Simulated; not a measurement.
```
! title: MgBe2 (built on the sites of a database entry of Ba2Cd): from the cell to its phonons
! method: DFT PBEsol, scalar-relativistic, plane waves, PAW
! program: unnamed code
! settings of one run: cutoff 420 eV, 20×20×20 k-mesh, 2×2×2 q-mesh, Methfessel-Paxton occupations, smearing width 0.15 eV
! cost: 5 runs, 7 min in all on 4 threads of Arm Neoverse V2, shared host (the runs of this entry)
! notes: The structure was built from a prototype and need not be the compound’s stable phase. The program’s warnings: phonon interpolation lacks quadrupole term and vibrations at or below zero. With no gap, or one that is small against the smearing, the frequencies hang on the k mesh and the smearing, most of all near Kohn anomalies. The starting cell was built on a prototype and not taken from a measurement, so the phase need not exist. The q mesh stands for a supercell only 5.5 Å across, so branches between the solved wavevectors are rough. These are harmonic frequencies at zero temperature: [rest of the remark cut]
! space group after relaxation (within 0.01 Å): I4/mmm
! volume per atom: 12.1 Å³
! electronic character: no gap on this mesh
! highest optical mode at the zone centre (no LO-TO term): 562 cm⁻¹
! lowest optical zone-centre mode: 269 cm⁻¹
! lowest mode on the q mesh (acoustic modes at Γ apart): -205 cm⁻¹
! highest frequency on the path or at a solved wavevector: 567 cm⁻¹
! imaginary modes on the 2×2×2 q mesh: yes
CELL_PARAMETERS angstrom
-1.38683 1.38683 4.71116
1.38683 -1.38683 4.71116
1.38683 1.38683 -4.71116
ATOMIC_POSITIONS crystal
Be 0.30151 0.30151 0.00000
Be 0.69849 0.69849 0.00000
Mg 0.00000 0.00000 0.00000
```

[Logs are printed without paths, hosts, clocks, repeated set-up lines and the standing remarks that a program may print on its own settings, such as how far it seeks lower states.]

[Hosts, paths, dates, database ids (printed as entryN), source tags and the programs' standing remarks are cut or masked in the printed files.]
